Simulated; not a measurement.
# Barriers and T(E) in SiC/AlN/HfB2, part 4 of 5

Aim: where the metal's Fermi level sits in the semiconductor's gap in SiC/AlN/HfB2, and what the stack passes. The semiconductor is SiC zinc blende(111), undoped, with its far face capped by hydrogen, and the metal is HfB2 AlB2(0001), with AlN wurtzite(0001) between them (whole bilayers). After relaxation the nearest pair at the metal is B–Al at 2.67 Å, at a slant. The common net has a side of 3.114 Å, which strains the semiconductor by +0.5 %, the layer between by -0.5 % and the metal by -1.1 %, against typed lattice constants near PBE's. The first steps treat the bulk crystals alone.

PBE DFT, plane waves, PAW files (the session's first sound run).

So far, channels of the lower lead: step 5 (T(E) from the semiconductor into the metal, atomic planes …) 0.0278.

## 6. The contact's transmission, atomic planes in the barrier 8, gap between the electrodes 12.17 Å

Level of this step: PBE DFT, plane waves, PAW files; ballistic transmission by layer matching between semi-infinite leads.

System of this step: SiC/AlN/HfB2. The cell holds 41 atoms: 7 C, 7 Si, 4 N, 4 Al, 12 B, 6 Hf and 1 H. Its edges and angles: a = 3.114 Å, b = 3.114 Å, c = 62.297 Å, α = 90.0°, β = 90.0°, γ = 120.0°. Regions: left electrode, 14 atoms (7 C and 7 Si); barrier, 8 atoms (4 N and 4 Al); right electrode, 18 atoms (12 B and 6 Hf). Vacuum lies along c.

A thicker layer between them.

Contents of input.yaml:

```yaml
crystal:
  lattice:
    - [3.114, 0.0, 0.0]
    - [-1.557, 2.6968031074, 0.0]
    - [0.0, 0.0, 62.2972989714]
  atoms:
    - { symbol: C, position: [0.66666667, 0.33333333, 0.1300216885] }
    - { symbol: Si, position: [0.0, 0.0, 0.1401116169] }
    - { symbol: C, position: [0.0, 0.0, 0.1705682964] }
    - { symbol: Si, position: [0.33333333, 0.66666667, 0.1806582248] }
    - { symbol: C, position: [0.33333333, 0.66666667, 0.2111149043] }
    - { symbol: Si, position: [0.66666667, 0.33333333, 0.2212048328] }
    - { symbol: C, position: [0.66666667, 0.33333333, 0.2516615122] }
    - { symbol: Si, position: [0.0, 0.0, 0.2617514407] }
    - { symbol: C, position: [0.0, 0.0, 0.2922081202] }
    - { symbol: Si, position: [0.33333333, 0.66666667, 0.3022980486] }
    - { symbol: C, position: [0.33333333, 0.66666667, 0.3327547281] }
    - { symbol: Si, position: [0.66666667, 0.33333333, 0.3428446565] }
    - { symbol: C, position: [0.66666667, 0.33333333, 0.3735494377] }
    - { symbol: Si, position: [0.0, 0.0, 0.3829129079] }
    - { symbol: "N", position: [0.0, 0.0, 0.4119712797] }
    - { symbol: Al, position: [0.33333333, 0.66666667, 0.4228283111] }
    - { symbol: "N", position: [0.33333333, 0.66666667, 0.4527377252] }
    - { symbol: Al, position: [0.0, 0.0, 0.463647091] }
    - { symbol: "N", position: [0.0, 0.0, 0.4935593082] }
    - { symbol: Al, position: [0.33333333, 0.66666667, 0.5044318412] }
    - { symbol: "N", position: [0.33333333, 0.66666667, 0.5343931148] }
    - { symbol: Al, position: [0.0, 0.0, 0.5463585782] }
    - { symbol: B, position: [0.33333333, 0.66666667, 0.5786869327] }
    - { symbol: B, position: [0.66666667, 0.33333333, 0.577958216] }
    - { symbol: Hf, position: [0.0, 0.0, 0.6060963056] }
    - { symbol: B, position: [0.33333333, 0.66666667, 0.6343504809] }
    - { symbol: B, position: [0.66666667, 0.33333333, 0.6343504809] }
    - { symbol: Hf, position: [0.0, 0.0, 0.6624932695] }
    - { symbol: B, position: [0.33333333, 0.66666667, 0.690636058] }
    - { symbol: B, position: [0.66666667, 0.33333333, 0.690636058] }
    - { symbol: Hf, position: [0.0, 0.0, 0.7187788466] }
    - { symbol: B, position: [0.33333333, 0.66666667, 0.7469216351] }
    - { symbol: B, position: [0.66666667, 0.33333333, 0.7469216351] }
    - { symbol: Hf, position: [0.0, 0.0, 0.7750644237] }
    - { symbol: B, position: [0.33333333, 0.66666667, 0.8032072122] }
    - { symbol: B, position: [0.66666667, 0.33333333, 0.8032072122] }
    - { symbol: Hf, position: [0.0, 0.0, 0.8313500008] }
    - { symbol: B, position: [0.33333333, 0.66666667, 0.8594927893] }
    - { symbol: B, position: [0.66666667, 0.33333333, 0.8594927893] }
    - { symbol: Hf, position: [0.0, 0.0, 0.8876355779] }
    - { symbol: H, position: [0.66666667, 0.33333333, 0.1123644221] }
kpoints:
  mp_grid: { grid: [12, 12, 1] }
scf:
  occupations: { method: fermi_dirac, width: 0.1 }
  max_iter: 150
hamiltonian:
  xc: pbe
efield:
  axis: 3
  dipole_correction: true
output:
  transmission:
    kmesh: [18, 18]
    e_range: [-2.5, 2.5]
    de: 0.05
    leads: [[5, 7], [31, 34]]
  dos: { projected: true, e_range: [-6, 5], de: 0.05 }
  write_potential: true
  write_density: true
  volumetric_format: npy
```

Command:

```
> dft run input.yaml --threads 4 --pin off --max-ram 16384MiB --backend cpu --events-out ev --progress --plain --runs-dir out
```

Numbers of over 12 decimals in the logs are rounded to 6 here.

What it wrote:

```text
[...]
Crystal: 41 atoms, lattice volume = 523.163 Å³
Basis set: ecut = 420 eV, 10169 PW (Γ)
Bands: 182, of which v1, the nominal top of the filled ones, is band 141 counted from 1 (140 counted from 0)
Symmetry: 6 space group operations
[...]
k-points: 19 of 144 (time reversal used)
[...]
SCF iter   1: F=—  HF=-106136.648691 eV  |F-HF|=—  |Δ(HF+E_count)|=         —  Δρ=5.31e-3  dr2=8.20e0  ethr=1.77e-3  p=-0.182 e·Å  D=-6.30e-2 V/Å  ΔV_dip=3.93 eV  dr2_dipole=1.31e1  V_vac-E_F(+/−)=5.49/1.62 eV  ⟨swp⟩=8.9  Hψ=19000  notcnv=0  defer=151
[...]
SCF iter  13: F=-106136.433524 eV  HF=-106136.433524 eV  |F-HF|=1.70e-8  |Δ(HF+E_count)|=   2.16e-8  Δρ=1.56e-6  dr2=2.64e-8  ethr=3.56e-11  p=-0.087 e·Å  D=-3.00e-2 V/Å  ΔV_dip=1.87 eV  dr2_dipole=5.72e-11  V_vac-E_F(+/−)=4.58/2.77 eV  ⟨swp⟩=18.3  Hψ=17706  notcnv=0
[...]
SCF 1 converged in 13 iterations: F = -106136.433524 eV  dr2 = 2.64e-8
[...]
transmission: 193 of 1924 steps passed
transmission: 385 of 1924 steps passed
[...]
transmission: 1924 of 1924 steps passed
[...]
SCF converged after 13 iterations
Free energy (F): -106136.433524 eV
[...]
Internal energy: -106136.315905 eV  (E = F + TS)
E sigma→0 (E₀):  -106136.374714 eV
Entropy (-TS):   -0.117619 eV (-2.869 meV/atom)
Fermi energy:    10.864413 eV
Dipole field:    D = -0.029990 V/Å  (p = -0.086706 e·Å, saw-weighted, corrected)
Work function:   Φ+ = 4.5838 eV (in doubt: plateau slope 3.2e-1 eV/Å)   Φ− = 2.7652 eV
[...]
--- Band table (eV; the first three rows and the last of 19) ---
  k-point 0: bands = [... 137 lower, 10.6635, 11.3352, 11.5595, 11.5595, 11.9308, 11.9308, 12.1148, 12.1468, ... 37 higher]
  k-point 1: bands = [... 137 lower, 10.5562, 11.0934, 11.4893, 11.5747, 12.0767, 12.0910, 12.1333, 12.4001, ... 37 higher]
  k-point 2: bands = [... 137 lower, 10.1813, 10.2941, 10.7205, 10.8104, 12.0427, 12.4170, 12.5084, 12.6737, ... 37 higher]
  k-point 18: bands = [... 137 lower, 8.2597, 9.5975, 10.2142, 11.0441, 11.0441, 12.8261, 12.9638, 12.9965, ... 37 higher]
--- Transmission ---
  basis      : 73 plane waves across, 52 finite elements along
  points     : 37, standing for a mesh of 18 x 18
[...]
channels       : 2.777778e-2 a spin
[...]
slowest decay  : 0.0718 /Å at (0.4444, 0.0556)
[...]
channels       : 2.438272e-1 a spin
[...]
slowest decay  : 0.0541 /Å at (0.2222, 0.1667)
  junction   : crystal 0 to crystal 1, 16.94 to 46.35 Å
    transmission   : 0.000000e0 a spin
[...]
```

Wall time 3.8 min (4 threads of Arm Neoverse V1, shared host); peak memory 3.5 GiB; 15 min of CPU time.

Numbers from this step:

- free energy: -106136.4335 eV
- Fermi energy: 10.86 eV
- potential step in the lower lead: 124 meV
- potential step in the upper lead: 71.8 meV

One spin. Transmission, zone mean against energy, zero at the Fermi level:

| energy (eV) | transmission, zone mean |
| --- | --- |
| -2.400 | 0.00287 |
| -2.200 | 7.1e-4 |
| -2.000 | 2.2e-4 |
| -1.800 | 1.2e-4 |
| -1.600 | 3.3e-5 |
| -1.400 | 0 |
| -1.200 | 0 |
| -1.000 | 0 |
| -0.800 | 0 |
| -0.600 | 0 |
| -0.400 | 0 |
| -0.200 | 0 |
| 0.000 | 0 |
| 0.200 | 0 |
| 0.400 | 0 |
| 0.600 | 1.1e-5 |
| 0.800 | 6.2e-5 |
| 1.000 | 1.9e-4 |
| 1.200 | 4.0e-4 |
| 1.400 | 8.9e-4 |
| 1.600 | 0.00210 |
| 1.800 | 0.00446 |
| 2.000 | 0.00317 |
| 2.200 | 0.00928 |
| 2.250 | 0.0269 |
| 2.400 | 0.0277 |

One spin. Table of open channels, zone mean by energy, zero at the Fermi level:

| energy (eV) | lower lead | upper lead |
| --- | --- | --- |
| -2.400 | 0.824 | 0.769 |
| -2.200 | 0.620 | 0.769 |
| -2.000 | 0.435 | 0.806 |
| -1.800 | 0.287 | 0.731 |
| -1.600 | 0.102 | 0.806 |
| -1.400 | 0 | 0.769 |
| -1.200 | 0 | 0.602 |
| -1.000 | 0 | 0.522 |
| -0.800 | 0 | 0.540 |
| -0.600 | 0 | 0.262 |
| -0.400 | 0 | 0.225 |
| -0.200 | 0 | 0.299 |
| 0.000 | 0.0278 | 0.244 |
| 0.200 | 0.0648 | 0.281 |
| 0.400 | 0.120 | 0.522 |
| 0.600 | 0.176 | 0.639 |
| 0.800 | 0.213 | 0.731 |
| 1.000 | 0.306 | 0.898 |
| 1.200 | 0.343 | 1.03 |
| 1.400 | 0.398 | 1.20 |
| 1.600 | 0.491 | 1.42 |
| 1.800 | 0.565 | 1.66 |
| 2.000 | 0.602 | 1.68 |
| 2.200 | 0.713 | 1.69 |
| 2.400 | 0.861 | 1.63 |

Projected DOS an atom over height of the atomic layer and energy from the Fermi level. Layers: H C Si C Si C Si C Si C Si C Si C Si N Al N Al N Al N Al B2 Hf B2 Hf B2 Hf B2 Hf B2 Hf B2 Hf; projections on atoms miss part of the total, and the computed bands can run out at the top of the range; a column is the mean of 3 neighbouring layers, the last of those left over.

Ten even steps from '_' (0.00 states/eV) to '@' (0.96 states/eV), each cell a mean:
```
::::::..--..----##++@@##
::::--::::..--::%%++##++
------::==::==--**==**++
::--==--::::::::**--****
......::--==::__++--++##
........::--..__==--==**
__..........__..++--==++
________..____..==::==++
________________....::--
________________..__..##
________________..__..@@
______________..--....--
______________----..::--
....__________::--::==++
::--::::______++==--++++
--**==++..__::****++**==
--**==**--..==++++++==--
--**==**==++%%**++####++
--**++++==##++--======--
--**==**++@@====--------
--==--++==##--::--------
------====##::--::::::::
```
Columns: height of the atomic layer (Å) from 7.94 to 54.4 (not evenly spaced); rows upwards: energy from the Fermi level (eV) from -6 to 5.

The semiconductor's channels close between -1.50 and -0.15 eV. In the worse lead the potential repeats within 124 meV, which the program flags as too much for a lead, so a field runs through the lead, as a polar stacking gives, or the lead is short. At one or more of this run's solves the program warned of density in the dipole ramp over its bound, where dipole, forces and levels can be off.

## 7. The contact's transmission, atomic planes in the barrier 12, gap between the electrodes 17.26 Å

System of this step: SiC/AlN/HfB2. The cell holds 45 atoms: 7 C, 7 Si, 6 N, 6 Al, 12 B, 6 Hf and 1 H. Cell: a = 3.114 Å, b = 3.114 Å, c = 67.384 Å, α = 90.0°, β = 90.0°, γ = 120.0°. Regions: left electrode, 14 atoms (7 C and 7 Si); barrier, 12 atoms (6 N and 6 Al); right electrode, 18 atoms (12 B and 6 Hf). Vacuum lies along c.

A thicker layer between them.

Contents of input.yaml:

```yaml
crystal:
  lattice:
    - [3.114, 0.0, 0.0]
    - [-1.557, 2.6968031074, 0.0]
    - [0.0, 0.0, 67.3842091899]
  atoms:
    - { symbol: C, position: [0.66666667, 0.33333333, 0.1202062041] }
    - { symbol: Si, position: [0.0, 0.0, 0.1295344324] }
    - { symbol: C, position: [0.0, 0.0, 0.1576919027] }
    - { symbol: Si, position: [0.33333333, 0.66666667, 0.167020131] }
    - { symbol: C, position: [0.33333333, 0.66666667, 0.1951776013] }
    - { symbol: Si, position: [0.66666667, 0.33333333, 0.2045058296] }
    - { symbol: C, position: [0.66666667, 0.33333333, 0.2326632998] }
    - { symbol: Si, position: [0.0, 0.0, 0.2419915282] }
    - { symbol: C, position: [0.0, 0.0, 0.2701489984] }
    - { symbol: Si, position: [0.33333333, 0.66666667, 0.2794772268] }
    - { symbol: C, position: [0.33333333, 0.66666667, 0.307634697] }
    - { symbol: Si, position: [0.66666667, 0.33333333, 0.3169629254] }
    - { symbol: C, position: [0.66666667, 0.33333333, 0.3453497679] }
    - { symbol: Si, position: [0.0, 0.0, 0.3540063791] }
    - { symbol: "N", position: [0.0, 0.0, 0.3808711015] }
    - { symbol: Al, position: [0.33333333, 0.66666667, 0.3909085233] }
    - { symbol: "N", position: [0.33333333, 0.66666667, 0.4185600419] }
    - { symbol: Al, position: [0.0, 0.0, 0.4286458473] }
    - { symbol: "N", position: [0.0, 0.0, 0.4562999574] }
    - { symbol: Al, position: [0.33333333, 0.66666667, 0.4663517105] }
    - { symbol: "N", position: [0.33333333, 0.66666667, 0.4940511737] }
    - { symbol: Al, position: [0.0, 0.0, 0.5041369792] }
    - { symbol: "N", position: [0.0, 0.0, 0.5317910892] }
    - { symbol: Al, position: [0.33333333, 0.66666667, 0.5418428424] }
    - { symbol: "N", position: [0.33333333, 0.66666667, 0.5695423055] }
    - { symbol: Al, position: [0.0, 0.0, 0.5806044826] }
    - { symbol: B, position: [0.33333333, 0.66666667, 0.610492333] }
    - { symbol: B, position: [0.66666667, 0.33333333, 0.609818628] }
    - { symbol: Hf, position: [0.0, 0.0, 0.6358325413] }
    - { symbol: B, position: [0.33333333, 0.66666667, 0.661953777] }
    - { symbol: B, position: [0.66666667, 0.33333333, 0.661953777] }
    - { symbol: Hf, position: [0.0, 0.0, 0.6879720345] }
    - { symbol: B, position: [0.33333333, 0.66666667, 0.7139902921] }
    - { symbol: B, position: [0.66666667, 0.33333333, 0.7139902921] }
    - { symbol: Hf, position: [0.0, 0.0, 0.7400085497] }
    - { symbol: B, position: [0.33333333, 0.66666667, 0.7660268073] }
    - { symbol: B, position: [0.66666667, 0.33333333, 0.7660268073] }
    - { symbol: Hf, position: [0.0, 0.0, 0.7920450649] }
    - { symbol: B, position: [0.33333333, 0.66666667, 0.8180633225] }
    - { symbol: B, position: [0.66666667, 0.33333333, 0.8180633225] }
    - { symbol: Hf, position: [0.0, 0.0, 0.8440815801] }
    - { symbol: B, position: [0.33333333, 0.66666667, 0.8700998377] }
    - { symbol: B, position: [0.66666667, 0.33333333, 0.8700998377] }
    - { symbol: Hf, position: [0.0, 0.0, 0.8961180953] }
    - { symbol: H, position: [0.66666667, 0.33333333, 0.1038819047] }
kpoints:
  mp_grid: { grid: [12, 12, 1] }
scf:
  occupations: { method: fermi_dirac, width: 0.1 }
  max_iter: 150
hamiltonian:
  xc: pbe
efield:
  axis: 3
  dipole_correction: true
output:
  transmission:
    kmesh: [18, 18]
    e_range: [-2.5, 2.5]
    de: 0.05
    leads: [[5, 7], [35, 38]]
  dos: { projected: true, e_range: [-6, 5], de: 0.05 }
  write_potential: true
  write_density: true
  volumetric_format: npy
```

What it wrote:

```text
[...]
Crystal: 45 atoms, lattice volume = 565.882 Å³
Basis set: ecut = 420 eV, 10989 PW (Γ)
Bands: 194, of which v1, the nominal top of the filled ones, is band 149 counted from 1 (148 counted from 0)
Symmetry: 6 space group operations
[...]
k-points: 19 of 144 (time reversal used)
[...]
points     : 37, standing for a mesh of 18 x 18
[...]
channels       : 2.777778e-2 a spin
[...]
slowest decay  : 0.0730 /Å at (0.4444, 0.0556)
[...]
channels       : 2.438272e-1 a spin
[...]
slowest decay  : 0.0544 /Å at (0.2222, 0.1667)
  junction   : crystal 0 to crystal 1, 16.94 to 51.44 Å
    transmission   : 0.000000e0 a spin
[...]
[key lines of the parts left out:]
SCF converged after 14 iterations
Free energy (F): -107984.849128 eV
Fermi energy:    10.765208 eV
Dipole field:    D = -0.027555 V/Å  (p = -0.086170 e·Å, saw-weighted, corrected)
Work function:   Φ+ = 4.5323 eV (in doubt: plateau slope 6.4e-1 eV/Å)   Φ− = 2.7695 eV
```

The job ended after 4.4 min (4 threads; peak memory 3.9 GiB; 17 min of CPU time).

One spin. Table of transmission, zone mean by energy, zero at the Fermi level:

| energy (eV) | transmission, zone mean |
| --- | --- |
| -2.400 | 9.3e-5 |
| -2.200 | 3.1e-4 |
| -2.000 | 3.9e-5 |
| -1.800 | 8.4e-6 |
| -1.600 | 2.5e-6 |
| -1.400 | 0 |
| -1.200 | 0 |
| -1.000 | 0 |
| -0.800 | 0 |
| -0.600 | 0 |
| -0.400 | 0 |
| -0.200 | 0 |
| 0.000 | 0 |
| 0.200 | 0 |
| 0.400 | 0 |
| 0.600 | 1.3e-6 |
| 0.800 | 6.6e-6 |
| 1.000 | 2.1e-5 |
| 1.200 | 4.6e-5 |
| 1.400 | 8.2e-5 |
| 1.600 | 2.1e-4 |
| 1.800 | 0.00271 |
| 1.850 | 0.00482 |
| 2.000 | 0.00327 |
| 2.050 | 0.00857 |
| 2.200 | 0.00304 |
| 2.350 | 0.00520 |
| 2.400 | 0.00505 |

The semiconductor's channels close between -1.50 and -0.15 eV. In the worse lead the potential repeats within 123 meV, which the program flags as too much for a lead, so a field runs through the lead, as a polar stacking gives, or the lead is short. At one or more of this run's solves the program warned of density in the dipole ramp over its bound, where dipole, forces and levels can be off.

## 8. The series together

Times are for 4 threads of Arm Neoverse V1, shared host. The runs compared:

| no. | gap between the electrodes (Å) | potential step in the lower lead (meV) | time | memory (GiB) |
| --- | --- | --- | --- | --- |
| 1 | 7.09 | 117.1 | 3.3 min | 3.0 |
| 2 | 12.17 | 124 | 3.8 min | 3.5 |
| 3 | 17.26 | 123.2 | 4.4 min | 3.9 |

The runs together. Transmission, zone mean against energy, zero at the Fermi level:

| energy (eV) | 7.09 | 12.17 | 17.26 |
| --- | --- | --- | --- |
| -2.50 | 0.0191 | 0.00207 | 5.1e-4 |
| -2.35 | 0.0263 | 0.00103 | 1.2e-4 |
| -2.25 | 0.0473 | 0.00275 | 9.5e-5 |
| -2.15 | 0.00677 | 9.6e-4 | 7.4e-5 |
| -2.00 | 0.00435 | 2.2e-4 | 3.9e-5 |
| -1.80 | 0.00323 | 1.2e-4 | 8.4e-6 |
| -1.65 | 0.00117 | 6.2e-5 | 4.1e-6 |
| -1.45 | 0 | 0 | 0 |
| -1.30 | 0 | 0 | 0 |
| -1.10 | 0 | 0 | 0 |
| -0.95 | 0 | 0 | 0 |
| -0.80 | 0 | 0 | 0 |
| -0.60 | 0 | 0 | 0 |
| -0.45 | 0 | 0 | 0 |
| -0.25 | 0 | 0 | 0 |
| -0.10 | 0 | 0 | 0 |
| 0.00 | 0 | 0 | 0 |
| 0.10 | 0 | 0 | 0 |
| 0.25 | 0 | 0 | 0 |
| 0.45 | 0 | 0 | 0 |
| 0.60 | 0.0119 | 1.1e-5 | 1.3e-6 |
| 0.80 | 0.0337 | 6.2e-5 | 6.6e-6 |
| 0.95 | 0.0452 | 1.4e-4 | 1.6e-5 |
| 1.10 | 0.0700 | 2.8e-4 | 3.3e-5 |
| 1.25 | 0.0957 | 5.0e-4 | 5.3e-5 |
| 1.30 | 0.0948 | 6.3e-4 | 6.0e-5 |
| 1.45 | 0.0827 | 8.2e-4 | 9.4e-5 |
| 1.55 | 0.124 | 0.00108 | 1.3e-4 |
| 1.65 | 0.109 | 0.00146 | 3.3e-4 |
| 1.80 | 0.107 | 0.00446 | 0.00271 |
| 1.90 | 0.122 | 0.00468 | 0.00218 |
| 2.00 | 0.102 | 0.00317 | 0.00327 |
| 2.15 | 0.103 | 0.00608 | 0.00476 |
| 2.35 | 0.113 | 0.0208 | 0.00520 |
| 2.50 | 0.131 | 0.0512 | 0.00272 |

(Part 4 of 5 ends here.)

[Logs are printed without paths, hosts, clocks, repeated set-up lines and the standing remarks that a program may print on its own settings, such as how far it seeks lower states.]

[Hosts, paths, dates, database ids (printed as entryN), source tags and the programs' standing remarks are cut or masked in the printed files.]
